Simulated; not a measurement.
**KF (Carobbiite, Fm-3m): thermal expansion under pressure**

Aim: how pressure changes the thermal expansion of KF (Carobbiite).

Program: an electronic-structure code. Level of theory: DFT RPBE, scalar-relativistic, plane waves, PAW. Results are calculated unless marked as measured.

This is a report of a sequence of runs, with most program output left out.

## (1) Starting point

It takes space group Fm-3m (No. 225, cubic). Conventional cell: a = 5.344 Å, b = 5.344 Å, c = 5.344 Å, α = 90.00°, β = 90.00°, γ = 90.00°. K has 6 F at 2.67 Å nearest. Nearest to F lie 6 K at 2.67 Å. Farther neighbours and most contacts between anions are not listed.

## (2) A first coarse run

Before spending time, one coarse run tells the gap and the pressure of the starting cell.

input.yaml reads:

```yaml
crystal:
  lattice:
    - [0.0, 2.67185, 2.67185]
    - [2.67185, 0.0, 2.67185]
    - [2.67185, 2.67185, 0.0]
  atoms:
    - { symbol: K, position: [0.0, 0.0, 0.0] }
    - { symbol: F, position: [0.5, 0.5, 0.5] }
kpoints:
  mp_grid: { grid: [6, 6, 6] }
hamiltonian:
  xc: rpbe
scf:
  occupations: { method: gaussian, width: 0.1 }
output:
  forces: true
  stress: true
  eigenvalues: true
```

On the command line:

```
$ dft run input.yaml --threads 4 --pin off --max-ram 8192MiB --backend cpu --events-out ev --progress --plain --runs-dir out
```

The job ended after 0.29 s (4 threads of Arm Neoverse V2, shared host; peak memory 0.26 GiB).

Numbers from this step:

```
pressure          : 4.071 GPa
gap on the k-mesh : 6.515 eV
volume per atom   : 19.07 Å³
```

The start is under 4.1 GPa at this level and looks like an insulator or semiconductor on this mesh.

## (3) Relaxation

The vibrations must be taken about the equilibrium of this functional, not about the starting cell, so the structure is relaxed.

input.yaml, the sections that differ from step 2:

```yaml
kpoints:
  mp_grid: { grid: [8, 8, 8] }
scf:
  occupations: { method: gaussian, width: 0.02 }
relax:
  adjacent_minimum: "off"
  f_tol: 0.005
  max_steps: 80
  cell: { stress_tol: 0.05 }
# crystal, hamiltonian, output: as in step 2
```

Run time: 2.2 s. Hardware: 4 threads; peak memory 0.29 GiB.

Relaxation path:

```csv
step,energy less that of the first step (eV),largest force component (eV/Å),pressure (GPa),volume (Å³)
1,0.0000,0.0000,4.07,38.15
2,-0.0429,0.0000,-0.45,43.00
3,-0.0444,0.0000,-0.03,42.46
4*,-0.0584,0.0000,0.60,42.46
5,-0.0589,0.0000,0.15,43.22
6,-0.0586,0.0000,0.01,43.47
7*,-0.0603,0.0000,0.03,43.47
```

Relaxation steps marked * repeat the geometry before them on a plane-wave basis chosen anew for their cell, so energy and pressure can jump there.

The run keeps the 48 symmetry operations that it works with, so distortions that break them were not tested.

| conventional cell, symmetrised | before | after | change |
| --- | --- | --- | --- |
| a (Å) | 5.344 | 5.582 | +4.5 % |
| b (Å) | 5.344 | 5.582 | +4.5 % |
| c (Å) | 5.344 | 5.582 | +4.5 % |
| volume (Å³/atom) | 19.07 | 21.74 | +14.0 % |

The relaxed structure:

```xyz
2
Lattice="0.0000 2.7908 2.7908 2.7908 0.0000 2.7908 2.7908 2.7908 0.0000" Properties=species:S:1:pos:R:3 pbc="T T T"
K     0.0000    0.0000    0.0000
F     2.7908    2.7908    2.7908
```

Numbers from this step:

```yaml
pressure: 0.02900 GPa
gap_on_the_k_mesh: 5.847 eV
volume_per_atom: 21.74 Å³
```

The relaxation ends with a pressure of 0.03 GPa.

## (4) A second relaxation

The relaxation is run once more from where the first one ended, as the script does after a large change of volume or of the gap, with mesh and occupations reviewed.

input.yaml, the sections that differ from step 3:

```yaml
crystal:
  lattice:
    - [0.0, 2.7907747822, 2.7907747822]
    - [2.7907747822, 0.0, 2.7907747822]
    - [2.7907747822, 2.7907747822, 0.0]
  atoms:
    - { symbol: K, position: [0.0, 0.0, 0.0] }
    - { symbol: F, position: [0.5, 0.5, 0.5] }
output:
  forces: true
  stress: true
  eigenvalues: true
  write_density: true
  write_potential: true
  elf: true
  volumetric_format: npy
# kpoints, hamiltonian, scf, relax: as in step 3
```

Elapsed: 0.81 s, on 4 threads; peak memory 0.3 GiB; 2.5 s of CPU time.

Little changed from the start: no atom moved by 0.005 Å and no cell edge by 0.1 %.

Numbers from this step:

```
pressure : 0.02899 GPa
```

ELF in the ac plane of the conventional cell at fractional y = 0.000, with atoms of K and F within 0.2 Å of it. It is the smooth field of the valence electrons, not physical close to the nuclei.

Values, 14 rows by 15 columns, each cell a mean:
```
0.76 0.86 0.74 0.19 0.17 0.63 0.78 0.69 0.76 0.75 0.37 0.07 0.52 0.85 0.80
0.85 0.81 0.55 0.09 0.11 0.47 0.70 0.76 0.74 0.60 0.25 0.04 0.33 0.73 0.84
0.44 0.33 0.13 0.02 0.04 0.16 0.27 0.33 0.30 0.21 0.07 0.01 0.07 0.26 0.41
0.10 0.07 0.04 0.01 0.01 0.03 0.08 0.12 0.11 0.06 0.02 0.01 0.02 0.06 0.09
0.56 0.47 0.28 0.06 0.05 0.32 0.59 0.69 0.65 0.47 0.15 0.02 0.15 0.39 0.53
0.78 0.76 0.54 0.12 0.16 0.68 0.86 0.85 0.85 0.80 0.39 0.05 0.34 0.70 0.79
0.59 0.78 0.64 0.15 0.24 0.78 0.84 0.67 0.76 0.85 0.52 0.08 0.42 0.77 0.70
0.70 0.79 0.61 0.14 0.22 0.75 0.85 0.75 0.81 0.85 0.48 0.07 0.40 0.75 0.74
0.76 0.69 0.45 0.09 0.12 0.57 0.81 0.85 0.84 0.73 0.29 0.04 0.28 0.61 0.74
0.33 0.26 0.14 0.03 0.03 0.16 0.34 0.44 0.40 0.24 0.06 0.01 0.09 0.22 0.31
0.13 0.09 0.04 0.01 0.01 0.04 0.07 0.10 0.09 0.06 0.02 0.01 0.02 0.06 0.11
0.69 0.58 0.31 0.05 0.06 0.28 0.47 0.56 0.53 0.39 0.15 0.02 0.15 0.48 0.66
0.84 0.85 0.65 0.14 0.13 0.56 0.77 0.78 0.78 0.69 0.32 0.05 0.42 0.82 0.86
0.67 0.84 0.77 0.21 0.17 0.66 0.78 0.59 0.70 0.76 0.39 0.08 0.55 0.86 0.76
```
Columns run along a (5.6 Å), rows up along c (5.6 Å), edges of the conventional cell, whose origin can differ from the input's. Atoms in or near the plane, at fractional coordinates: K at (0.00, 0.00), K at (0.50, 0.50), F at (0.50, 0.00), F at (0.00, 0.50).

Valence density in the ac plane of the conventional cell at fractional y = 0.000, with atoms of K and F within 0.2 Å of it. It is the smooth field of the valence electrons, not physical close to the nuclei.

Ten steps, logarithmic in the rise over the least value, from '_' (0 e/Å³) to '@' (11 e/Å³), each cell a mean:
```
##**==....--##@@%%++::..--**##
**++::____::==++++--..__..==++
::::________..::....______..::
..__________......__________..
--::..____..--==--::______..--
##++::__..--**##**++::__..==**
@@##==..::++######**--..::**@@
@@##--....==######++--..::++%%
++==::____--++**++==..__..--++
::..________::::::..______....
....__________....__________..
==--..____..::----..______::==
##**--....::++##**==..__::++**
####==....==##@@@@++::..--**##
```
Columns run along a (5.6 Å), rows up along c (5.6 Å), edges of the conventional cell, whose origin can differ from the input's. Atoms in or near the plane, at fractional coordinates: K at (0.00, 0.00), K at (0.50, 0.50), F at (0.50, 0.00), F at (0.00, 0.50).

Electrostatic potential energy in the ac plane of the conventional cell at fractional y = 0.000, with atoms of K and F within 0.2 Å of it. With pseudopotentials it is smooth inside the atoms' cores, unlike the true potential.

Ten even steps from '_' (-43 eV) to '@' (8 eV), each cell a mean:
```
__::**@@@@@@==..::##@@@@%%==__
--++%%@@@@@@@@##%%@@@@@@%%##==
%%%%@@@@@@@@@@@@@@@@@@@@@@@@%%
@@@@@@@@@@@@@@@@@@@@@@@@@@@@@@
@@@@@@@@@@%%##**##%%@@@@@@@@@@
==##@@@@@@##--..::++%%@@@@@@++
__--@@@@%%++..____--%%@@@@**..
..==@@@@%%**..____==%%@@@@##::
##@@@@@@@@%%++--==##%%@@@@@@%%
@@@@@@@@@@@@%%%%%%@@@@@@@@@@@@
@@@@@@@@@@@@@@@@@@@@@@@@@@@@@@
**##%%@@@@@@@@@@@@@@@@@@@@%%##
..--##@@@@@@##==++@@@@@@%%++::
__..**%%@@@@--__..##@@@@##--__
```
Columns run along a (5.6 Å; values clipped at the 3rd and 97th percentile), rows up along c (5.6 Å), edges of the conventional cell, whose origin can differ from the input's. Atoms in or near the plane, at fractional coordinates: K at (0.00, 0.00), K at (0.50, 0.50), F at (0.50, 0.00), F at (0.00, 0.50).

## (5) Relaxing to small residual forces and stress

The thresholds are tightened for a last relaxation ahead of the phonons, and where mesh or smearing change with them the cell follows.

input.yaml, the sections that differ from step 4:

```yaml
scf:
  occupations: { method: fixed }
output:
  forces: true
  stress: true
  eigenvalues: true
relax:
  adjacent_minimum: "off"
  f_tol: 0.001
  max_steps: 60
  cell: { stress_tol: 0.01 }
# crystal, kpoints, hamiltonian: as in step 4
```

Elapsed: 1 s, on 4 threads; peak memory 0.29 GiB.

Little changed from the start: no atom moved by 0.005 Å and no cell edge by 0.1 %.

Numbers from this step:

* pressure: 0.001521 GPa
* gap on the k-mesh: 5.841 eV
* volume per atom: 21.76 Å³

The residual pressure is 0.0015 GPa, small enough for phonons.

## (6) Relaxation under pressure, pressure 2 GPa

The study at pressure needs a start near its own equilibrium, so the cell is first relaxed to that pressure.

input.yaml, the sections that differ from step 5:

```yaml
crystal:
  lattice:
    - [0.0, 2.7918995308, 2.7918995308]
    - [2.7918995308, 0.0, 2.7918995308]
    - [2.7918995308, 2.7918995308, 0.0]
  atoms:
    - { symbol: K, position: [0.0, 0.0, 0.0] }
    - { symbol: F, position: [0.5, 0.5, 0.5] }
relax:
  adjacent_minimum: "off"
  f_tol: 0.001
  max_steps: 60
  cell: { stress_tol: 0.05, p_target: 2.0 }
# kpoints, hamiltonian, scf, output: as in step 5
```

Wall time 1.9 s (4 threads); peak memory 0.29 GiB; 6 s of CPU time.

The steps of the relaxation:

| step | energy less that of the first step (eV) | largest force component (eV/Å) | pressure (GPa) | volume (Å³) |
| --- | --- | --- | --- | --- |
| 1 | 0.0000 | 0.0000 | 0.00 | 43.52 |
| 2 | 0.0213 | 0.0000 | 2.56 | 39.97 |
| 3 | 0.0122 | 0.0000 | 1.96 | 40.69 |
| 4* | 0.0148 | 0.0000 | 1.79 | 40.69 |
| 5 | 0.0175 | 0.0000 | 2.00 | 40.43 |
| 6* | 0.0178 | 0.0000 | 1.99 | 40.43 |

Relaxation steps marked * repeat the geometry before them on a plane-wave basis chosen anew for their cell, so energy and pressure can jump there.

The run keeps the 48 symmetry operations that it works with, so distortions that break them were not tested.

```
conventional cell, symmetrised  before  after  change
                         a (Å)   5.584  5.448  -2.4 %
                         b (Å)   5.584  5.448  -2.4 %
                         c (Å)   5.584  5.448  -2.4 %
              volume (Å³/atom)   21.76  20.22  -7.1 %
```

The relaxed structure:

```xyz
2
Lattice="0.0000 2.7242 2.7242 2.7242 0.0000 2.7242 2.7242 2.7242 0.0000" Properties=species:S:1:pos:R:3 pbc="T T T"
K     0.0000    0.0000    0.0000
F     2.7242    2.7242    2.7242
```

This step gave:

* pressure: 1.987 GPa
* gap on the k-mesh: 6.206 eV
* volume per atom: 20.22 Å³

The cell shrank by 7.1 % in volume.

## (7) Phonons on strained cells, pressure 2 GPa

Thermal expansion follows from how the free energy of the vibrations (and of the electrons in a metal) changes with strain, so the program makes strained cells, their phonons and a fit in one run.

input.yaml reads:

```yaml
crystal:
  lattice:
    - [0.0, 2.7242093751, 2.7242093751]
    - [2.7242093751, 0.0, 2.7242093751]
    - [2.7242093751, 2.7242093751, 0.0]
  atoms:
    - { symbol: K, position: [0.0, 0.0, 0.0] }
    - { symbol: F, position: [0.5, 0.5, 0.5] }
kpoints:
  mp_grid: { grid: [8, 8, 8] }
hamiltonian:
  xc: rpbe
scf:
  occupations: { method: fixed }
output:
  eigenvalues: true
phonons:
  method: dfpt
  qmesh: [4, 4, 4]
  temperatures: { t_max: 800.0, t_step: 50 }
  thermal_expansion: { pressure: 2.0 }
```

The job ended after 10 min (4 threads; peak memory 1 GiB; 40 min of CPU time).

Numbers from this step:

```yaml
pressure: 1.990 GPa
volume_expansion_coefficient_at_298_k: 109.1 1e-6/K
c_p_at_298_k: 25.04 J/mol-atom/K
entropy_at_298_k: 35.71 J/mol-atom/K
isothermal_bulk_modulus_at_298_k: 26.99 GPa
grueneisen_parameter_at_298_k: 1.554
volume_at_298_k: 20.88 Å³/atom
principal_linear_expansion_coefficients_at_298_k: 36.38, 36.38, 36.38 1e-6/K
```

Strained cells of the study; zero-point energy where phonons were solved; the pressures are stresses at a fixed cutoff and can carry an offset from the finite basis. Expansion cells, by row:

```
cell  |a| (Å)  |b| (Å)  |c| (Å)  V (Å³/atom)  E - E_lowest (meV/atom)  pressure, compression positive (GPa)  gap (eV)  zero-point energy (meV/atom)
   1    3.853    3.853    3.853        20.22                    8.972                                 1.986     6.206                             -
   2    3.883    3.883    3.883        20.71                    4.016                                  1.27     6.085                             -
   3    3.822    3.822    3.822        19.74                    16.06                                 2.781     6.331                             -
   4    3.852    3.852    3.852        20.22                    8.998                                 1.989     6.207                         28.65
   5    3.872    3.872    3.872        20.52                    5.648                                 1.532     6.131                         27.99
   6    3.884    3.884    3.884        20.71                    3.978                                 1.263     6.084                         27.59
   7    3.915    3.915    3.915        21.22                    1.021                                  0.61     5.963                         26.54
   8    3.947    3.947    3.947        21.74                        0                                 0.025     5.846                         25.52
   9    3.979    3.979    3.979        22.27                      0.8                                -0.499     5.731                          24.5
  10    4.011    4.011    4.011        22.82                     3.31                                -0.967     5.618                          23.5
  11    3.814    3.814    3.814        19.62                    18.24                                 2.998     6.363                             -
  12    3.833    3.833    3.833        19.91                    13.18                                 2.477     6.285                             -
  13    4.043    4.043    4.043        23.37                    7.357                                -1.378      5.51                             -
```

Quasi-harmonic; a, b, c are the run's own cell vectors. Expansion, by row:

```
T (K)  a (Å)  b (Å)  c (Å)  alpha (deg)  beta (deg)  gamma (deg)  cell volume (Å³/cell)  alpha_a (1e-6/K)  alpha_b (1e-6/K)  alpha_c (1e-6/K)  alpha_V (1e-6/K)  C_P (J/mol-atom/K)  C_V (J/mol-atom/K)  S (J/mol-atom/K)  B_T (GPa)  B_S (GPa)  Grueneisen  extrapolation  fit error (1e-6/K)
    0  3.867  3.867  3.867           60          60           60                  40.87                 0                 0                 0                 0                   0                   0                 0      30.72      30.72           -              0                   0
   50  3.867  3.867  3.867           60          60           60                  40.89              8.85              8.85              8.85             26.54               7.569               7.556             3.178       30.6      30.65       1.323              0                0.02
  100   3.87   3.87   3.87           60          60           60                  40.99             22.58             22.58             22.58             67.73               17.18               17.01             11.81      30.02      30.32       1.476              0                0.04
  150  3.875  3.875  3.875           60          60           60                  41.15             28.84             28.84             28.84             86.52               21.24               20.84             19.66      29.31      29.88       1.508              0                0.04
  200  3.881  3.881  3.881           60          60           60                  41.34             32.21             32.21             32.21             96.64               23.18               22.52             26.06      28.55      29.39       1.525              0                0.02
  250  3.888  3.888  3.888           60          60           60                  41.55             34.53             34.53             34.53             103.6                24.3               23.36             31.36      27.77      28.88        1.54              0                0.06
298.1  3.894  3.894  3.894           60          60           60                  41.76             36.38             36.38             36.38             109.1               25.04               23.83             35.71      26.99      28.36       1.554              0                0.08
  300  3.895  3.895  3.895           60          60           60                  41.77             36.44             36.44             36.44             109.3               25.06               23.85             35.86      26.96      28.34       1.555              0                0.08
  350  3.902  3.902  3.902           60          60           60                     42             38.22             38.22             38.22             114.7               25.66               24.14             39.77      26.13      27.78        1.57              0                0.09
  400  3.909  3.909  3.909           60          60           60                  42.25             40.01             40.01             40.01               120               26.19               24.34             43.23      25.27      27.19       1.586              0                0.07
  450  3.918  3.918  3.918           60          60           60                  42.51              41.9              41.9              41.9             125.7               26.69               24.47             46.35      24.38      26.59       1.603              0                0.07
  500  3.926  3.926  3.926           60          60           60                  42.79             43.95             43.95             43.95             131.8               27.19               24.57             49.19      23.44      25.95       1.621              0                 0.1
  550  3.935  3.935  3.935           60          60           60                  43.08             46.25             46.25             46.25             138.8               27.72               24.64              51.8      22.47      25.28       1.641              0                 0.1
  600  3.944  3.944  3.944           60          60           60                  43.39             48.88             48.88             48.88             146.7                28.3               24.69             54.24      21.44      24.57       1.663              0                0.12
  650  3.954  3.954  3.954           60          60           60                  43.71             51.96             51.96             51.96             155.9               28.96               24.73             56.53      20.34      23.82       1.688              0                0.35
  700  3.965  3.965  3.965           60          60           60                  44.07             55.66             55.66             55.66               167               29.73               24.77              58.7      19.17      23.02       1.715              0                0.57
  750  3.976  3.976  3.976           60          60           60                  44.45             60.22             60.22             60.22             180.7               30.66               24.79             60.79      17.91      22.15       1.747              0                0.29
  800  3.989  3.989  3.989           60          60           60                  44.87             66.04             66.04             66.04             198.1               31.83               24.82              62.8      16.53       21.2       1.783              0                1.38
```

Expansion coefficient against temperature; values in 1e-6/K:

```
temperature (K)  volume  principal 1
              0       0            0
             50    26.5         8.85
            100    67.7         22.6
            150    86.5         28.8
            200    96.6         32.2
            250     104         34.5
            298     109         36.4
            300     109         36.4
            350     115         38.2
            400     120         40.0
            450     126         41.9
            500     132         44.0
            550     139         46.2
            600     147         48.9
            650     156         52.0
            700     167         55.7
            750     181         60.2
            800     198         66.0
```

At 298 K the volume expansion is 109 × 10⁻⁶/K and B_T is 27.0 GPa. The program raised the cutoff to 487.2 eV by itself: with no cutoff typed, the study takes about 1.16 times the default for its relaxations and scales it with the volume for the phonons.

(Continued in part 2 of 2.)

[Logs are printed without paths, hosts, clocks, repeated set-up lines and the standing remarks that a program may print on its own settings, such as how far it seeks lower states.]

[Hosts, paths, dates, database ids (printed as entryN), source tags and the programs' standing remarks are cut or masked in the printed files.]

[A step with changed settings may run another functional than the one named; its input shows which.]
